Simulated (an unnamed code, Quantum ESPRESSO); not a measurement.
# GaP [001], zinc blende: uniaxial strain and lateral response

The c axis is held at a set length while the cell relaxes sideways. How do the lateral strain and the stress follow? The strained cell has c along the load; unstrained it is a = 3.8463 Å, b = 3.8463 Å, c = 5.4395 Å, α = 90.00°, β = 90.00°, γ = 90.00°, with 4 atoms.

Calculated with Quantum ESPRESSO 7.5, PBEsol, PseudoDojo 0.4.1 norm-conserving potentials, cutoff 1170 eV, Fermi–Dirac smearing 0.02 eV, k-mesh 7×7×5, no spin polarisation, no spin-orbit coupling.

Relaxed positions at 0 %:

```
atom       x       y       z
  Ga  0.0000  0.0000  0.0000
  Ga  0.5000  0.5000  0.5000
   P  0.5000  0.0000  0.7500
   P  0.0000  0.5000  0.2500
```

```csv
ε_c (%),a (Å),c (Å),ε_a (%),"σ (GPa, tension positive)"
−3,3.8843,5.2763,0.988,−2.70
−2,3.8714,5.3308,0.653,−1.82
−1,3.8590,5.3851,0.328,−0.90
0,3.8467,5.4395,0.009,0.05
2,3.8241,5.5483,−0.579,2.07
3,3.8133,5.6027,−0.860,3.11
```

**Question.** Fit both responses and give the free strain and the stress at +1 %, a row left out above.

Least squares with y = y0 + y1 ε + y2 ε² (ε in %) gives ε_a = 0.012 + (−0.3081) ε + (0.0058) ε² and σ = 0.05 + (0.970) ε + (0.017) ε² GPa. The linear terms put the ratio of free to applied strain at −0.308 and the Young modulus at 97 GPa.

At +1 % the free strain comes out as −0.290 %. The run itself gives −0.278 %, so the estimate misses by 0.012 %, more than the largest misfit of the fitted rows (0.003 %).

The stress comes out as 1.04 GPa. The run itself gives 1.06 GPa, so the estimate misses by 0.02 GPa; the fitted rows themselves lie up to 0.01 GPa off the law.

Along a cube axis ν = C12/(C11 + C12) and Y = (C11 − C12)(C11 + 2C12)/(C11 + C12), so C11 = Y(1 − ν)/[(1 + ν)(1 − 2ν)] = 134 GPa and C12 = 59 GPa.

The positive ε² term means that the crystal stiffens in tension.

The same fit over all rows at other levels or in other programs gives the strain ratio = −0.308 with PBEsol (unnamed code) and −0.307 with PBEsol (Quantum ESPRESSO, GBRV).

Wall times in the study that this comes from, which may hold more runs than are used here (PBEsol, GaP), on shared hosts:

| program | run | atoms | k-mesh | cutoff | hardware | runs | wall time |
| --- | --- | --- | --- | --- | --- | --- | --- |
| unnamed code | cell relaxation | 2 | 9×9×9 | 600 eV | 4 threads of Arm Neoverse V1 | 1 | 3.9 s |
| unnamed code | cell relaxation and bands | 4 | 7×7×5 | 600 eV | 4 threads of Arm Neoverse V1 | 7 | 12 to 15 s each |

[Logs are printed without paths, hosts, clocks, repeated set-up lines and the standing remarks that a program may print on its own settings, such as how far it seeks lower states.]
